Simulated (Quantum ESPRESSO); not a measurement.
# 1T-HfTe2, 2 layers, AA stacking: a series in the field along the normal, part 3 of 4

Wanted: a table for 1T-HfTe2, 2 layers, AA stacking against the field along the normal, and what can be fitted to it.

Quantum ESPRESSO 7.5; plane-wave DFT, PBE, GBRV ultrasoft pseudopotentials.

So far. Step 2 (Relaxing cell and ions of the reference):  The last row is no step: it is a fresh SCF in the final cell with a new plane-wave basis, -2 meV from the row before. Step 3 (SCF with pw.x, 0 V/Å): By band count these two levels touch or overlap: there is no gap, and they are no band edges.

## (5) Band structure, 0 V/Å

Bands along a path place the edges.

File m0.bands.in:

```
&control
  prefix = 'm0.bands'
  outdir = './out'
  pseudo_dir = './pseudo'
  calculation = 'bands'
  tefield = .true.
  dipfield = .true.
/
&system
  ibrav = 0
  nat = 6
  ntyp = 2
  ecutwfc = 40
  ecutrho = 200
  occupations = 'smearing'
  smearing = 'fd'
  degauss = 0.002
  edir = 3
  emaxpos = 0.97
  eopreg = 0.04
  eamp = 0.0
  nbnd = 30
/
&electrons
  conv_thr = 1e-07
  mixing_beta = 0.4
  electron_maxstep = 120
  mixing_mode = 'local-TF'
/
ATOMIC_SPECIES
  Te  127.6000  te_pbe_v1.uspp.F.UPF
  Hf  178.4900  hf_pbe_v1.uspp.F.UPF
CELL_PARAMETERS angstrom
  3.90923743400000 0.00000000000000 0.00000000000000
  -1.95461871700000 3.38549892800000 0.00000000000000
  0.00000000000000 0.00000000000000 27.78629466000000
ATOMIC_POSITIONS crystal
  Te  0.666666666700 0.333333333300 0.316281089400
  Hf  0.000000000000 0.000000000000 0.380857464200
  Te  0.333333333300 0.666666666700 0.445076125700
  Te  0.666666666700 0.333333333300 0.554923874300
  Hf  0.000000000000 0.000000000000 0.619142535800
  Te  0.333333333300 0.666666666700 0.683718910600
K_POINTS crystal_b
4
  0.0000000000 0.0000000000 0.0000000000 10
  0.5000000000 0.0000000000 0.0000000000 10
  0.3333333333 0.3333333333 0.0000000000 10
  0.0000000000 0.0000000000 0.0000000000 1
```

The run is started by

```bash
> cp -r out/m0.scf.save out/m0.bands.save
> cp out/m0.scf.xml out/m0.bands.xml
> OMP_NUM_THREADS=1 mpirun -n 4 pw.x -nk 4 -in m0.bands.in > m0.bands.out
```

The log of the run:

```text
[banner, memory and clock lines left out]
Program PWSCF v.7.5 starts

          URL

     Presently no symmetry can be used with electric field

     Atomic positions and unit cell read from directory:
     ./out/m0.bands.save/

     G-vector sticks info

     bravais-lattice index     =            0
     lattice parameter (alat)  =       7.3874  a.u.
     unit-cell volume          =    2481.6582 (a.u.)^3
     number of atoms/cell      =            6
     number of atomic types    =            2
     number of electrons       =        48.00
     number of Kohn-Sham states=           30
     kinetic-energy cutoff     =      40.0000  Ry
     charge density cutoff     =     200.0000  Ry
     Exchange-correlation= SLA  PW   PBE  PBE
                           (   1   4   3   4   0   0   0)

     celldm(1)=   7.387388  celldm(2)=   0.000000  celldm(3)=   0.000000
     celldm(4)=   0.000000  celldm(5)=   0.000000  celldm(6)=   0.000000

     crystal axes: (cart. coord. in units of alat)
               a(1) = (   1.000000   0.000000   0.000000 )
               a(2) = (  -0.500000   0.866025   0.000000 )
               a(3) = (   0.000000   0.000000   7.107855 )

     reciprocal axes: (cart. coord. in units 2 pi/alat)
               b(1) = (  1.000000  0.577350 -0.000000 )
               b(2) = (  0.000000  1.154701  0.000000 )
               b(3) = (  0.000000 -0.000000  0.140689 )

     PseudoPot. # 1 for Te read from file:
     ./pseudo/te_pbe_v1.uspp.F.UPF
     Pseudo is Ultrasoft + core correction, Zval =  6.0
     Generated by new atomic code, or converted to UPF format
     Using radial grid of  891 points,  5 beta functions with:
                l(1) =   0
                l(2) =   0
                l(3) =   1
                l(4) =   1
                l(5) =   2
     Q(r) pseudized with  6 coefficients,  rinner =    1.800   1.800   1.800
                                                       1.800   1.800

     PseudoPot. # 2 for Hf read from file:
     ./pseudo/hf_pbe_v1.uspp.F.UPF
     Pseudo is Ultrasoft + core correction, Zval = 12.0
     Generated by new atomic code, or converted to UPF format
     Using radial grid of  921 points,  8 beta functions with:
                l(1) =   0
                l(2) =   0
                l(3) =   0
                l(4) =   1
                l(5) =   1
                l(6) =   2
                l(7) =   2
                l(8) =   3
     Q(r) pseudized with  6 coefficients,  rinner =    1.200   1.200   1.200
                                                       1.200   1.200   1.200
                                                       1.200

     atomic species   valence    mass     pseudopotential
     Te                6.00   127.60000     Te( 1.00)
     Hf               12.00   178.49000     Hf( 1.00)

     No symmetry found

   Cartesian axes

     site n.     atom                  positions (alat units)
         1        Te     tau(   1) = (   0.5000000   0.2886751   2.2480803  )
         2        Hf     tau(   2) = (   0.0000000   0.0000000   2.7070798  )
         3        Te     tau(   3) = (  -0.0000000   0.5773503   3.1635368  )
         4        Te     tau(   4) = (   0.5000000   0.2886751   3.9443187  )
         5        Hf     tau(   5) = (   0.0000000   0.0000000   4.4007757  )
         6        Te     tau(   6) = (  -0.0000000   0.5773503   4.8597752  )

     number of k points=    31  Fermi-Dirac smearing, width (Ry)=  0.0020
                       cart. coord. in units 2pi/alat
        k(    1) = (   0.0000000   0.0000000   0.0000000), wk =   0.0645161
        k(    2) = (   0.0500000   0.0288675   0.0000000), wk =   0.0645161
        k(    3) = (   0.1000000   0.0577350   0.0000000), wk =   0.0645161
        k(    4) = (   0.1500000   0.0866025   0.0000000), wk =   0.0645161
        k(    5) = (   0.2000000   0.1154701   0.0000000), wk =   0.0645161
        k(    6) = (   0.2500000   0.1443376   0.0000000), wk =   0.0645161
        k(    7) = (   0.3000000   0.1732051   0.0000000), wk =   0.0645161
        k(    8) = (   0.3500000   0.2020726   0.0000000), wk =   0.0645161
        k(    9) = (   0.4000000   0.2309401   0.0000000), wk =   0.0645161
        k(   10) = (   0.4500000   0.2598076   0.0000000), wk =   0.0645161
        k(   11) = (   0.5000000   0.2886751   0.0000000), wk =   0.0645161
        k(   12) = (   0.4833333   0.3175426   0.0000000), wk =   0.0645161
        k(   13) = (   0.4666667   0.3464102   0.0000000), wk =   0.0645161
        k(   14) = (   0.4500000   0.3752777   0.0000000), wk =   0.0645161
        k(   15) = (   0.4333333   0.4041452   0.0000000), wk =   0.0645161
        k(   16) = (   0.4166667   0.4330127   0.0000000), wk =   0.0645161
        k(   17) = (   0.4000000   0.4618802   0.0000000), wk =   0.0645161
        k(   18) = (   0.3833333   0.4907477   0.0000000), wk =   0.0645161
        k(   19) = (   0.3666667   0.5196152   0.0000000), wk =   0.0645161
        k(   20) = (   0.3500000   0.5484828   0.0000000), wk =   0.0645161
        k(   21) = (   0.3333333   0.5773503   0.0000000), wk =   0.0645161
        k(   22) = (   0.3000000   0.5196152   0.0000000), wk =   0.0645161
        k(   23) = (   0.2666667   0.4618802   0.0000000), wk =   0.0645161
        k(   24) = (   0.2333333   0.4041452   0.0000000), wk =   0.0645161
        k(   25) = (   0.2000000   0.3464102   0.0000000), wk =   0.0645161
        k(   26) = (   0.1666667   0.2886751   0.0000000), wk =   0.0645161
        k(   27) = (   0.1333333   0.2309401   0.0000000), wk =   0.0645161
        k(   28) = (   0.1000000   0.1732051   0.0000000), wk =   0.0645161
        k(   29) = (   0.0666667   0.1154701   0.0000000), wk =   0.0645161
        k(   30) = (   0.0333333   0.0577350   0.0000000), wk =   0.0645161
        k(   31) = (   0.0000000   0.0000000   0.0000000), wk =   0.0645161

     Dense  grid:   118569 G-vectors     FFT dimensions: (  36,  36, 240)

     Smooth grid:    84793 G-vectors     FFT dimensions: (  30,  30, 216)

     Check: negative core charge=   -0.000010

     The potential is recalculated from file :
     ./out/m0.bands.save/charge-density

     negative rho (up, down):  2.302E-01 0.000E+00

     Adding external electric field

     Computed dipole along edir(3) :
        Dipole               -0.0000 Ry au,         -0.0000 Debye
        Dipole field         -0.0000 Ry au,

        Potential amp.        0.0000 Ry
        Total length         50.4081 bohr

     Starting wfcs are   42 randomized atomic wfcs

     Band Structure Calculation
     Davidson diagonalization with overlap

     ethr =  2.08E-10,  avg # of iterations = 41.2

     End of band structure calculation

[...]
1.5409   1.6830   3.8418   3.9061   3.9848   4.1732

          k = 0.4000 0.2309 0.0000 ( 10597 PWs)   bands (ev):

   -61.3409 -61.3409 -30.0113 -30.0113 -29.9569 -29.9568 -29.9314 -29.9314
    -9.5272  -9.3074  -9.1227  -9.0284  -3.3941  -3.2192  -2.5362  -2.0659
    -1.5516  -1.0551  -0.7077  -0.6471  -0.5350   0.0893   0.3983   0.6313
     1.4550   1.5953   4.0319   4.0745   4.0773   4.2344

          k = 0.4500 0.2598 0.0000 ( 10566 PWs)   bands (ev):

   -61.3407 -61.3407 -30.0168 -30.0168 -29.9581 -29.9581 -29.9302 -29.9302
    -9.4042  -9.2309  -9.0351  -8.9635  -3.6131  -3.5186  -2.5606  -2.1283
    -1.3641  -1.1191  -0.7580  -0.6963  -0.5810   0.0179   0.3817   0.6277
     1.4072   1.5412   4.1279   4.1438   4.1967   4.2886

          k = 0.5000 0.2887 0.0000 ( 10560 PWs)   bands (ev):

   -61.3407 -61.3407 -30.0187 -30.0187 -29.9585 -29.9585 -29.9298 -29.9298
    -9.3602  -9.2111  -8.9997  -8.9363  -3.6761  -3.6399  -2.5680  -2.1486
    -1.2655  -1.1885  -0.7757  -0.6972  -0.5974   0.0013   0.3767   0.6274
     1.3912   1.5229   4.1649   4.1680   4.2514   4.2712

          k = 0.4833 0.3175 0.0000 ( 10560 PWs)   bands (ev):

   -61.3407 -61.3407 -30.0184 -30.0184 -29.9591 -29.9591 -29.9297 -29.9297
    -9.3552  -9.2066  -8.9980  -8.9359  -3.6639  -3.6295  -2.5634  -2.1483
    -1.2641  -1.1823  -0.7942  -0.7303  -0.5731  -0.0101   0.2585   0.5004
     1.4907   1.6300   4.1447   4.1565   4.2502   4.2719

          k = 0.4667 0.3464 0.0000 ( 10548 PWs)   bands (ev):

   -61.3406 -61.3406 -30.0176 -30.0176 -29.9607 -29.9606 -29.9296 -29.9296
    -9.3404  -9.1933  -8.9929  -8.9350  -3.6275  -3.5985  -2.5498  -2.1477
    -1.2612  -1.1644  -0.8475  -0.7904  -0.5392  -0.0801   0.0265   0.2271
     1.6881   1.8645   4.1063   4.1316   4.2308   4.2608

          k = 0.4500 0.3753 0.0000 ( 10540 PWs)   bands (ev):

   -61.3406 -61.3406 -30.0162 -30.0162 -29.9633 -29.9632 -29.9294 -29.9294
    -9.3165  -9.1723  -8.9848  -8.9335  -3.5673  -3.5474  -2.5281  -2.1480
    -1.2624  -1.1385  -0.9310  -0.8526  -0.5199  -0.3627  -0.0862  -0.0609
     1.8970   2.1272   4.0694   4.1064   4.1822   4.2204

          k = 0.4333 0.4041 0.0000 ( 10552 PWs)   bands (ev):

   -61.3406 -61.3406 -30.0143 -30.0143 -29.9668 -29.9668 -29.9292 -29.9292
    -9.2849  -9.1453  -8.9740  -8.9318  -3.4841  -3.4773  -2.5001  -2.1509
    -1.2805  -1.1294  -1.0305  -0.9140  -0.6681  -0.5210  -0.3832  -0.1313
     2.0987   2.3776   4.0282   4.0869   4.1094   4.1470

          k = 0.4167 0.4330 0.0000 ( 10570 PWs)   bands (ev):

   -61.3406 -61.3405 -30.0120 -30.0120 -29.9710 -29.9709 -29.9289 -29.9289
    -9.2473  -9.1149  -8.9612  -8.9299  -3.3901  -3.3788  -2.4684  -2.1585
    -1.3486  -1.2758  -1.0534  -0.9810  -0.8878  -0.6028  -0.5413  -0.2156
     2.2944   2.6024   3.9597   4.0253   4.0307   4.0871

          k = 0.4000 0.4619 0.0000 ( 10544 PWs)   bands (ev):

   -61.3405 -61.3405 -30.0092 -30.0092 -29.9756 -29.9756 -29.9285 -29.9285
    -9.2062  -9.0848  -8.9471  -8.9275  -3.2885  -3.2530  -2.4375  -2.1727
    -1.5282  -1.5148  -1.1124  -1.0328  -0.9370  -0.7017  -0.5789  -0.3090
     2.4898   2.7980   3.8619   3.9042   3.9331   4.0732

          k = 0.3833 0.4907 0.0000 ( 10556 PWs)   bands (ev):

   -61.3405 -61.3405 -30.0060 -30.0060 -29.9806 -29.9806 -29.9283 -29.9282
    -9.1643  -9.0600  -8.9328  -8.9235  -3.1775  -3.1089  -2.4153  -2.1969
    -1.7842  -1.7514  -1.2016  -1.0405  -0.9052  -0.7338  -0.6179  -0.4032
     2.6901   2.9617   3.7543   3.7603   3.8381   4.0465

          k = 0.3667 0.5196 0.0000 ( 10538 PWs)   bands (ev):

   -61.3404 -61.3404 -30.0025 -30.0024 -29.9856 -29.9855 -29.9281 -29.9280
    -9.1246  -9.0464  -8.9196  -8.9170  -3.0668  -2.9503  -2.4146  -2.2459
    -1.9905  -1.9781  -1.2716  -1.0134  -0.8710  -0.7686  -0.6306  -0.4883
     2.8978   3.0846   3.6112   3.6421   3.7741   3.9950

          k = 0.3500 0.5485 0.0000 ( 10542 PWs)   bands (ev):

   -61.3404 -61.3404 -29.9987 -29.9986 -29.9904 -29.9903 -29.9279 -29.9278
    -9.0900  -9.0474  -8.9096  -8.9094  -2.9771  -2.7874  -2.4442  -2.3628
    -2.1090  -2.1073  -1.3154  -0.9618  -0.8527  -0.8242  -0.6138  -0.5541
     3.1089   3.1533   3.4710   3.5277   3.7745   3.9220

          k = 0.3333 0.5774 0.0000 ( 10524 PWs)   bands (ev):

   -61.3404 -61.3404 -29.9948 -29.9948 -29.9945 -29.9945 -29.9278 -29.9277
    -9.0631  -9.0630  -8.9055  -8.9055  -2.9426  -2.6840  -2.4663  -2.4662
    -2.1397  -2.1396  -1.3301  -0.9118  -0.8614  -0.8614  -0.5910  -0.5909
     3.1712   3.2491   3.4205   3.4205   3.8384   3.8384

          k = 0.3000 0.5196 0.0000 ( 10562 PWs)   bands (ev):

   -61.3405 -61.3404 -30.0013 -30.0013 -29.9864 -29.9864 -29.9282 -29.9281
    -9.1355  -9.0376  -8.9288  -8.9286  -2.9979  -2.8821  -2.4451  -2.2804
    -2.0057  -2.0011  -1.2766  -0.9851  -0.9728  -0.6809  -0.5771  -0.5680
     3.0809   3.1243   3.2712   3.6667   3.8310   4.0241

          k = 0.2667 0.4619 0.0000 ( 10599 PWs)   bands (ev):

   -61.3406 -61.3406 -30.0041 -30.0041 -29.9779 -29.9779 -29.9291 -29.9291
    -9.2664  -9.0685  -9.0030  -8.9973  -2.9697  -2.9620  -2.4758  -2.2016
    -1.6855  -1.6097  -1.2088  -1.1054  -0.9951  -0.6583  -0.4347  -0.4126
     2.9552   2.9900   3.2093   3.5275   4.1392   4.1691

          k = 0.2333 0.4041 0.0000 ( 10603 PWs)   bands (ev):

   -61.3408 -61.3408 -30.0022 -30.0022 -29.9697 -29.9696 -29.9309 -29.9308
    -9.4606  -9.2161  -9.1135  -9.0538  -2.8588  -2.7440  -2.5151  -2.1168
    -1.5380  -1.2433  -1.1814  -0.9667  -0.8944  -0.7350  -0.2258  -0.1132
     2.8238   2.8647   3.1016   3.4318   4.1954   4.2444

          k = 0.2000 0.3464 0.0000 ( 10621 PWs)   bands (ev):

   -61.3411 -61.3411 -29.9958 -29.9958 -29.9621 -29.9621 -29.9332 -29.9332
    -9.7048  -9.4406  -9.2396  -9.1129  -2.5992  -2.5728  -2.3841  -1.9787
    -1.7002  -1.1104  -0.9186  -0.7852  -0.5994  -0.5592   0.0058   0.2115
     2.6376   2.7482   3.0120   3.3437   4.1746   4.2525

          k = 0.1667 0.2887 0.0000 ( 10625 PWs)   bands (ev):

   -61.3414 -61.3414 -29.9857 -29.9857 -29.9555 -29.9555 -29.9361 -29.9360
    -9.9691  -9.6939  -9.3679  -9.1823  -2.7348  -2.3504  -2.0690  -1.7397
    -1.5057  -1.2027  -0.6385  -0.4803  -0.2485  -0.2281   0.2071   0.5357
     2.4858   2.6399   3.0059   3.2260   4.0116   4.2346

          k = 0.1333 0.2309 0.0000 ( 10641 PWs)   bands (ev):

   -61.3418 -61.3418 -29.9734 -29.9734 -29.9500 -29.9500 -29.9391 -29.9390
   -10.2226  -9.9421  -9.4886  -9.2546  -2.9875  -2.3186  -1.8441  -1.4500
    -0.9582  -0.9170  -0.4529  -0.2898   0.0941   0.1973   0.3848   0.8188
     2.4104   2.5926   3.0681   3.1280   3.6942   4.0829

          k = 0.1000 0.1732 0.0000 ( 10673 PWs)   bands (ev):

   -61.3421 -61.3421 -29.9609 -29.9608 -29.9457 -29.9457 -29.9420 -29.9419
   -10.4415 -10.1589  -9.5929  -9.3214  -3.2385  -2.4457  -1.5657  -1.1751
    -0.5285  -0.4815  -0.0784  -0.0445   0.1912   0.6481   0.7405   1.0264
     2.3976   2.5989   3.0671   3.0896   3.3873   3.8121

          k = 0.0667 0.1155 0.0000 ( 10651 PWs)   bands (ev):

   -61.3424 -61.3424 -29.9499 -29.9499 -29.9446 -29.9445 -29.9424 -29.9424
   -10.6086 -10.3258  -9.6731  -9.3750  -3.4381  -2.5924  -1.2324  -0.8735
    -0.4565  -0.4215   0.0466   0.5654   0.7276   0.9106   1.1977   1.3184
     2.4096   2.6137   2.9411   2.9537   3.0979   3.4993

          k = 0.0333 0.0577 0.0000 ( 10659 PWs)   bands (ev):

   -61.3426 -61.3426 -29.9461 -29.9460 -29.9426 -29.9426 -29.9407 -29.9406
   -10.7131 -10.4305  -9.7235  -9.4096  -3.5645  -2.6957  -0.8727  -0.6033
    -0.4741  -0.4286  -0.1852   0.7975   1.3813   1.4930   1.6300   1.7458
     2.4172   2.5998   2.6794   2.7183   2.7815   3.0976

          k = 0.0000 0.0000 0.0000 ( 10671 PWs)   bands (ev):

   -61.3427 -61.3427 -29.9467 -29.9465 -29.9401 -29.9401 -29.9400 -29.9400
   -10.7486 -10.4662  -9.7408  -9.4215  -3.6076  -2.7322  -0.5778  -0.4836
    -0.4836  -0.4378  -0.4378   0.7583   1.8397   1.8397   1.9980   1.9980
     2.3764   2.5081   2.5081   2.5273   2.5273   2.8452

     XML data file, pseudopotentials, collected wavefunctions

                                        0.00s GPU  (     312 calls)
```

Wall time 38 s (4 MPI ranks of Arm Neoverse V2, shared host); peak memory 0.51 GiB; 2.6 min of CPU time.

Band numbers count within the set of bands kept for display. The electronic bands at the labelled points (eV, zero at the Fermi level; # counts the bands kept):

```csv
point,#9,#10,#11,#12,#13,#14,#15,#16
Γ,0.34,0.34,0.50,0.50,0.88,1.01,1.01,1.03
halfway,-1.47,-0.88,-0.86,-0.70,0.36,0.48,1.94,2.14
M,-2.09,-1.49,-1.12,-0.87,-0.10,0.03,2.67,2.67
halfway,-2.38,-2.10,-2.04,-1.71,0.80,1.11,2.46,2.53
K,-2.36,-2.36,-2.09,-2.09,1.68,1.75,1.92,1.92
halfway,-1.74,-1.72,-1.29,-0.96,0.99,1.14,1.51,1.73
Γ,0.34,0.34,0.50,0.50,0.88,1.01,1.01,1.03
```

By band count these two levels touch or overlap: there is no gap, and they are no band edges.

(Continued in part 4 of 4.)

[Logs are printed without paths, hosts, clocks, repeated set-up lines and the standing remarks that a program may print on its own settings, such as how far it seeks lower states.]

[Hosts, paths, dates, database ids (printed as entryN), source tags and the programs' standing remarks are cut or masked in the printed files.]

[Maps of the electrostatic potential energy from the unnamed code leave out the sawtooth potential of an applied field or a dipole correction, so their vacuum need not be flat; planar profiles and work functions include it.]
